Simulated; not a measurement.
In doubt: masses and optical values from hybrid runs of this build are listed as unsure (in some of the runs), which bears on the screening that GW takes from such a start.

System: MoSeS (2H monolayer (Janus)).

The cell holds 3 atoms: 1 Mo, 1 S and 1 Se. Cell: a = 3.252 Å, b = 3.252 Å, c = 29.700 Å, α = 90.0°, β = 90.0°, γ = 120.0°. Vacuum lies along c.

```
Mo S Se
1.0
     3.25159    0.00000    0.00000
    -1.62580    2.81596    0.00000
     0.00000    0.00000   29.70000
Mo S Se
1 1 1
Cartesian
  0.0000 1.8773 14.9378
  1.6258 0.9387 16.4653
  1.6258 0.9387 13.2347
```

The structure was relaxed with PBE. The runs that relaxed it are not among those shown.

Gaps computed with an electronic-structure code without a self-energy: HSE06 2.01 eV, r2SCAN 1.63 eV and PBE0 2.68 eV.

**Question.** Estimate the G0W0@HSE06 gap with 6×6×1 mesh, 245 empty bands, screening to 54 eV, PAW set soft_1 files.

About 2.47 eV: on its mesh the run moves the gap from 2.01 eV by +0.46 eV. Among the scalar-relativistic levels given, PBE0 is nearest (+0.21 eV). Bands and cutoff are finite, so the gap is not at the basis limit. The miss can reach some tenths of an eV and take either sign; the mesh is an error of its own. The mesh in the plane is coarse for a sheet; gap and any exciton binding can still move on denser ones. The many-body steps are scalar-relativistic: spin-orbit coupling is not in them.

Wall times in the study that this comes from, which may hold more runs than are used here (MoSeS, 3 atoms), all on 4 threads of Arm Neoverse V1, shared host:

| run | level | k-mesh | cutoff | empty bands | screening cutoff | frequencies | wall time |
| --- | --- | --- | --- | --- | --- | --- | --- |
| SCF and bands | HSE06 | 6×6×1 | 420 eV | – | – | – | 49 s |
| SCF and bands | r2SCAN | 9×9×1 | 500 eV | – | – | – | 8.2 s |
| G0W0 | HSE06 | 6×6×1 | 420 eV | 245 | 54 eV | contour deformation | 3.8 min |
| SCF and bands | PBE0 | 6×6×1 | 420 eV | – | – | – | 47 s |

[Paths, hosts, dates, memory and timing lines, banners, echoed tables and standing remarks are left out of the program output.]

[Logs are printed without paths, hosts, clocks, repeated set-up lines and the standing remarks that a program may print on its own settings, such as how far it seeks lower states.]

[Runs of the session that timed out or met a known fault of the program may be left out.]

[Cells called generated may have been cut or substituted from an entry of the Crystallography Open Database or the Materials Project.]

[Hosts, paths, dates, database ids (printed as entryN), source tags and the programs' standing remarks are cut or masked in the printed files.]
